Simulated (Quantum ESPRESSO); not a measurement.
# bismuthene, 1 layer, stepped through the share of short-range exact exchange, part 2 of 3

What law, if any, do the results for bismuthene, 1 layer follow against the share of short-range exact exchange?

Quantum ESPRESSO 7.5; plane-wave DFT, PBE, SG15 norm-conserving pseudopotentials.

So far. Step 2 (Variable-cell relaxation of the reference):  The last row is no step: it is a fresh SCF in the final cell with a new plane-wave basis, +0 meV from the row before.

## 3. SCF with pw.x, 0

The self-consistent run of this member.

Level of this step: plane-wave DFT, PBE, SG15 norm-conserving pseudopotentials (Quantum ESPRESSO 7.5).

m0.scf.in reads:

```
&control
  prefix = 'm0.scf'
  outdir = './out'
  pseudo_dir = './pseudo'
  calculation = 'scf'
  tprnfor = .true.
/
&system
  ibrav = 0
  nat = 2
  ntyp = 1
  ecutwfc = 60
  ecutrho = 240
  occupations = 'fixed'
  nbnd = 18
/
&electrons
  conv_thr = 1e-08
  mixing_beta = 0.6
  electron_maxstep = 120
/
ATOMIC_SPECIES
  Bi  208.9804  Bi_ONCV_PBE-1.2.upf
CELL_PARAMETERS angstrom
  4.35151666600000 0.00000000000000 0.00000000000000
  -2.17575833300000 3.76852397700000 0.00000000000000
  0.00000000000000 0.00000000000000 16.74000000000000
ATOMIC_POSITIONS crystal
  Bi  0.666666666700 0.333333333300 0.448629085000
  Bi  0.333333333300 0.666666666700 0.551370915000
K_POINTS automatic
  9 9 1 0 0 0
```

Launch:

```console
> OMP_NUM_THREADS=1 mpirun -n 4 pw.x -nk 4 -in m0.scf.in > m0.scf.out
```

What it wrote:

```text
[banner, memory and clock lines left out]
Program PWSCF v.7.5 starts
[citation notice left out]

[...]
Message from routine setup:
[...]
bravais-lattice index     =            0
     lattice parameter (alat)  =       8.2232  a.u.
     unit-cell volume          =    1852.5246 (a.u.)^3
     number of atoms/cell      =            2
     number of atomic types    =            1
     number of electrons       =        30.00
     number of Kohn-Sham states=           18
     kinetic-energy cutoff     =      60.0000  Ry
     charge density cutoff     =     240.0000  Ry
     scf convergence threshold =      1.0E-08
     mixing beta               =       0.6000
     number of iterations used =            8  plain     mixing
     Exchange-correlation= PBE
                           (   1   4   3   4   0   0   0)

[...]
PseudoPot. # 1 for Bi read from file:
     ./pseudo/Bi_ONCV_PBE-1.2.upf
     Pseudo is Norm-conserving, Zval = 15.0
     Generated using ONCVPSP code by D. R. Hamann
     Using radial grid of  602 points,  8 beta functions with:
                l(1) =   0
                l(2) =   0
                l(3) =   1
                l(4) =   1
                l(5) =   2
                l(6) =   2
                l(7) =   3
                l(8) =   3

     atomic species   valence    mass     pseudopotential
     Bi               15.00   208.98040     Bi( 1.00)

     12 Sym. Ops., with inversion, found

[...]
number of k points=    12
[...]
Dense  grid:   116369 G-vectors     FFT dimensions: (  45,  45, 160)

     Initial potential from superposition of free atoms

     starting charge      29.8476, renormalised to      30.0000

     negative rho (up, down):  6.531E-04 0.000E+00
     Starting wfcs are random

     per-process dynamical memory:    92.4 Mb

     Self-consistent Calculation

     iteration #  1     ecut=    60.00 Ry     beta= 0.60
     Davidson diagonalization with overlap
     ethr =  1.00E-02,  avg # of iterations = 11.6

     Threshold (ethr) on eigenvalues was too large:
     Diagonalizing with lowered threshold

     Davidson diagonalization with overlap
     ethr =  9.92E-05,  avg # of iterations =  3.2

     negative rho (up, down):  2.335E-05 0.000E+00

     total energy              =    -271.79751022 Ry
     estimated scf accuracy    <       0.01937501 Ry

     iteration #  2     ecut=    60.00 Ry     beta= 0.60
[...]
negative rho (up, down):  5.633E-06 0.000E+00

[...]
total energy              =    -271.80025223 Ry
     estimated scf accuracy    <       0.00212374 Ry

     iteration #  3     ecut=    60.00 Ry     beta= 0.60
[...]
negative rho (up, down):  8.640E-07 0.000E+00

[...]
total energy              =    -271.80064474 Ry
     estimated scf accuracy    <       0.00046826 Ry

     iteration #  4     ecut=    60.00 Ry     beta= 0.60
[...]
total energy              =    -271.80072429 Ry
     estimated scf accuracy    <       0.00002056 Ry

     iteration #  5     ecut=    60.00 Ry     beta= 0.60
[...]
total energy              =    -271.80072624 Ry
     estimated scf accuracy    <       0.00000121 Ry

     iteration #  6     ecut=    60.00 Ry     beta= 0.60
[...]
total energy              =    -271.80072653 Ry
     estimated scf accuracy    <       0.00000004 Ry

     iteration #  7     ecut=    60.00 Ry     beta= 0.60
[...]
End of self-consistent calculation

          k = 0.0000 0.0000 0.0000 ( 14531 PWs)   bands (ev):

   -23.1158 -23.1158 -22.9888 -22.9888 -22.9615 -22.8151 -22.8151 -22.7941
   -22.7020 -22.7020 -12.8087  -8.9089  -1.2328  -0.5072  -0.5072   0.0420
     2.0425   2.0425

          k = 0.0000 0.1283 0.0000 ( 14507 PWs)   bands (ev):

   -23.1142 -23.1059 -22.9883 -22.9824 -22.9576 -22.8193 -22.8162 -22.7962
   -22.7148 -22.7027 -12.7003  -8.9553  -1.5958  -1.2053  -0.7554   0.8643
     1.7062   2.2526

[...]
highest occupied, lowest unoccupied level (ev):    -0.5072    0.0420

!    total energy              =    -271.80072653 Ry
     estimated scf accuracy    <          8.3E-10 Ry

     The total energy is the sum of the following terms:
     one-electron contribution =    -742.70121613 Ry
     hartree contribution      =     372.83372125 Ry
     xc contribution           =     -31.35821314 Ry
     ewald contribution        =     129.42498149 Ry

     convergence has been achieved in   7 iterations

     Forces acting on atoms (cartesian axes, Ry/au):

     atom    1 type  1   force =     0.00000000    0.00000000   -0.00131003
     atom    2 type  1   force =     0.00000000    0.00000000    0.00131003

     Total force =     0.001853     Total SCF correction =     0.000005

[...]
```

Elapsed: 18 s, on 4 MPI ranks of Arm Neoverse V1, shared host; peak memory 0.56 GiB; 71 s of CPU time.

Read from the output:

```
free energy                          : -3698.0373 eV
valence top, on the run's zero       : -0.5072 eV
conduction bottom, on the run's zero : 0.04197 eV
gap by band count                    : 0.5492 eV
```

## 4. Potential by pp.x, 0

plot_num = 11 writes the bare and Hartree potential, from which vacuum levels or, in a crystal, the mean potential are read.

m0.pot.in reads:

```
&inputpp
  prefix = 'm0.scf'
  outdir = './out'
  filplot = 'm0.pot.dat'
  plot_num = 11
/
```

Launch:

```console
> OMP_NUM_THREADS=1 mpirun -n 4 pp.x -in m0.pot.in > m0.pot.out
```

What it wrote:

```text
[banner, memory and clock lines left out]
Program POST-PROC v.7.5 starts

          URL

     ./out/m0.scf.save/

     IMPORTANT: XC functional enforced from input :
     Exchange-correlation= PBE
                           (   1   4   3   4   0   0   0)
     Any further DFT definition will be discarded
     Please, verify this is what you really want

     Calling punch_plot, plot_num =  11
     Writing data to file  m0.pot.dat
     Message from routine chdens:
     namelist plot not found or invalid, exiting
```

It took 0.78 s on 4 MPI ranks; peak memory 0.09 GiB; 2.9 s of CPU time.

Read from the output:

| Quantity | Value |
| --- | --- |
| potential in the middle of the vacuum, over the valence top | 4.207 eV |

Electrostatic potential energy of an electron; zero at the highest filled level of the SCF mesh. The potential energy, planar mean by z:

z (Å), potential energy, planar mean (eV) and a bar from the least value:
```
      0.0       4.21 ##############################
      0.5       4.21 ##############################
      1.0       4.21 ##############################
      1.5       4.21 ##############################
      2.0       4.21 ##############################
      2.5       4.21 ##############################
      3.0       4.21 ##############################
      3.5       4.20 ##############################
      4.0       4.20 ##############################
      4.5       4.19 ##############################
      5.0       4.14 ##############################
      5.5       3.96 #############################
      6.0       3.37 ###########################
      6.5       1.39 ###################
      7.0      -1.48 #########
      7.5      -3.74 
      8.0      -2.88 ###
      8.5      -2.75 ####
      9.0      -3.51 #
      9.5      -2.81 ###
     10.0       0.00 ##############
     10.5       2.68 ########################
     11.0       3.77 ############################
     11.5       4.08 ##############################
     12.0       4.17 ##############################
     12.5       4.20 ##############################
     13.0       4.20 ##############################
     13.5       4.21 ##############################
     14.0       4.21 ##############################
     14.5       4.21 ##############################
     15.0       4.21 ##############################
     15.5       4.21 ##############################
     16.0       4.21 ##############################
     16.5       4.21 ##############################
```

## 5. SCF with pw.x, 0.1

Level of this step: plane-wave DFT, screened hybrid with 0.1 exact exchange, SG15 norm-conserving pseudopotentials (Quantum ESPRESSO 7.5). input_dft overrides the functional of the files.

m1.scf.in, as its differences from the input of step 3:

```diff
@@ -1,3 +1,3 @@
 &control
-  prefix = 'm0.scf'
+  prefix = 'm1.scf'
   outdir = './out'
@@ -15,2 +15,8 @@
   nbnd = 18
+  input_dft = 'hse'
+  exx_fraction = 0.1
+  nqx1 = 3
+  nqx2 = 3
+  nqx3 = 1
+  ecutfock = 60
 /
```

Launch:

```console
> OMP_NUM_THREADS=1 mpirun -n 4 pw.x -nk 4 -in m1.scf.in > m1.scf.out
```

What it wrote:

```text
[banner, memory and clock lines left out]
Program PWSCF v.7.5 starts
[...]
Message from routine setup:
[...]
number of electrons       =        30.00
     number of Kohn-Sham states=           18
     kinetic-energy cutoff     =      60.0000  Ry
     charge density cutoff     =     240.0000  Ry
[...]
number of k points=    12
[...]
Dense  grid:   116369 G-vectors     FFT dimensions: (  45,  45, 160)
[...]
negative rho (up, down):  6.531E-04 0.000E+00
     Starting wfcs are random
[...]
negative rho (up, down):  2.335E-05 0.000E+00
[...]
estimated scf accuracy    <       0.01937501 Ry
[...]
negative rho (up, down):  5.633E-06 0.000E+00
[...]
estimated scf accuracy    <       0.00212374 Ry
[...]
negative rho (up, down):  8.640E-07 0.000E+00
[...]
estimated scf accuracy    <       0.00046826 Ry
[...]
estimated scf accuracy    <       0.00002056 Ry
[...]
estimated scf accuracy    <       0.00000121 Ry
[...]
estimated scf accuracy    <       0.00000004 Ry
[...]
highest occupied, lowest unoccupied level (ev):    -0.5072    0.0420
!    total energy              =    -271.80072653 Ry
     estimated scf accuracy    <          8.3E-10 Ry
     convergence has been achieved in   7 iterations
[...]
estimated scf accuracy    <       0.00041648 Ry
[...]
estimated scf accuracy    <       0.00003846 Ry
[...]
estimated scf accuracy    <       0.00000865 Ry
[...]
estimated scf accuracy    <       0.00000018 Ry
[...]
estimated scf accuracy    <       0.00000001 Ry
[...]
highest occupied, lowest unoccupied level (ev):    -0.7278    0.0621
!    total energy              =    -271.34186557 Ry
     estimated scf accuracy    <          6.9E-10 Ry
     convergence has been achieved in   6 iterations
[...]
estimated scf accuracy    <       0.00000126 Ry
[...]
estimated scf accuracy    <       0.00000013 Ry
[...]
estimated scf accuracy    <       0.00000003 Ry
[...]
highest occupied, lowest unoccupied level (ev):    -0.7298    0.0678
!    total energy              =    -271.34192852 Ry
     estimated scf accuracy    <          4.1E-10 Ry
     convergence has been achieved in   4 iterations
[...]
highest occupied, lowest unoccupied level (ev):    -0.7301    0.0679
!    total energy              =    -271.34192876 Ry
     estimated scf accuracy    <          5.8E-09 Ry
     convergence has been achieved in   1 iterations
[...]
!!   total energy              =    -271.34192876 Ry
[...]
Total force =     0.013113     Total SCF correction =     0.000198
[...]
```

The job ended after 1.7 min (4 MPI ranks; peak memory 4.7 GiB).

Read from the output:

```
free energy                          : -3691.7950 eV
valence top, on the run's zero       : -0.7301 eV
conduction bottom, on the run's zero : 0.06790 eV
gap by band count                    : 0.7980 eV
```

## 6. Ground state, 0.3

Level of this step: plane-wave DFT, screened hybrid with 0.3 exact exchange, SG15 norm-conserving pseudopotentials (Quantum ESPRESSO 7.5). input_dft overrides the functional of the files.

m5.scf.in, as its differences from the input of step 5:

```diff
@@ -1,3 +1,3 @@
 &control
-  prefix = 'm1.scf'
+  prefix = 'm5.scf'
   outdir = './out'
@@ -16,3 +16,3 @@
   input_dft = 'hse'
-  exx_fraction = 0.1
+  exx_fraction = 0.3
   nqx1 = 3
```

Launch:

```console
> OMP_NUM_THREADS=1 mpirun -n 4 pw.x -nk 4 -in m5.scf.in > m5.scf.out
```

What it wrote:

```text
[banner, memory and clock lines left out]
Program PWSCF v.7.5 starts
[...]
Message from routine setup:
[...]
number of electrons       =        30.00
     number of Kohn-Sham states=           18
     kinetic-energy cutoff     =      60.0000  Ry
     charge density cutoff     =     240.0000  Ry
[...]
number of k points=    12
[...]
Dense  grid:   116369 G-vectors     FFT dimensions: (  45,  45, 160)
[...]
negative rho (up, down):  6.531E-04 0.000E+00
     Starting wfcs are random
[...]
negative rho (up, down):  2.335E-05 0.000E+00
[...]
estimated scf accuracy    <       0.01937501 Ry
[...]
negative rho (up, down):  5.633E-06 0.000E+00
[...]
estimated scf accuracy    <       0.00212374 Ry
[...]
negative rho (up, down):  8.640E-07 0.000E+00
[...]
estimated scf accuracy    <       0.00046826 Ry
[...]
estimated scf accuracy    <       0.00002056 Ry
[...]
estimated scf accuracy    <       0.00000121 Ry
[...]
estimated scf accuracy    <       0.00000004 Ry
[...]
highest occupied, lowest unoccupied level (ev):    -0.5072    0.0420
!    total energy              =    -271.80072653 Ry
     estimated scf accuracy    <          8.3E-10 Ry
     convergence has been achieved in   7 iterations
[...]
estimated scf accuracy    <       0.00328786 Ry
[...]
estimated scf accuracy    <       0.00027856 Ry
[...]
estimated scf accuracy    <       0.00005315 Ry
[...]
estimated scf accuracy    <       0.00000105 Ry
[...]
estimated scf accuracy    <       0.00000008 Ry
[...]
highest occupied, lowest unoccupied level (ev):    -1.1876    0.0813
!    total energy              =    -270.43118977 Ry
     estimated scf accuracy    <          5.4E-09 Ry
     convergence has been achieved in   6 iterations
[...]
estimated scf accuracy    <       0.00006783 Ry
[...]
estimated scf accuracy    <       0.00000708 Ry
[...]
estimated scf accuracy    <       0.00000124 Ry
[...]
estimated scf accuracy    <       0.00000001 Ry
[...]
highest occupied, lowest unoccupied level (ev):    -1.2074    0.1220
!    total energy              =    -270.43270296 Ry
     estimated scf accuracy    <          1.8E-09 Ry
     convergence has been achieved in   5 iterations
[...]
estimated scf accuracy    <       0.00000215 Ry
[...]
estimated scf accuracy    <       0.00000024 Ry
[...]
estimated scf accuracy    <       0.00000004 Ry
[...]
highest occupied, lowest unoccupied level (ev):    -1.2091    0.1285
!    total energy              =    -270.43274102 Ry
     estimated scf accuracy    <          4.6E-10 Ry
     convergence has been achieved in   4 iterations
[...]
estimated scf accuracy    <       0.00000007 Ry
[...]
highest occupied, lowest unoccupied level (ev):    -1.2095    0.1291
!    total energy              =    -270.43274229 Ry
     estimated scf accuracy    <          7.3E-09 Ry
     convergence has been achieved in   2 iterations
[...]
highest occupied, lowest unoccupied level (ev):    -1.2092    0.1295
!    total energy              =    -270.43274233 Ry
     estimated scf accuracy    <          8.9E-09 Ry
     convergence has been achieved in   1 iterations
[...]
!!   total energy              =    -270.43274234 Ry
[...]
Total force =     0.044728     Total SCF correction =     0.000709
[...]
```

Wall time 2.5 min (4 MPI ranks); peak memory 4.7 GiB.

This step gave:

* free energy: -3679.4249 eV
* valence top, on the run's zero: -1.209 eV
* conduction bottom, on the run's zero: 0.1295 eV
* gap by band count: 1.339 eV

(Continued in part 3 of 3.)

[Logs are printed without paths, hosts, clocks, repeated set-up lines and the standing remarks that a program may print on its own settings, such as how far it seeks lower states.]

[Hosts, paths, dates, database ids (printed as entryN), source tags and the programs' standing remarks are cut or masked in the printed files.]

[Maps of the electrostatic potential energy from the unnamed code leave out the sawtooth potential of an applied field or a dipole correction, so their vacuum need not be flat; planar profiles and work functions include it.]
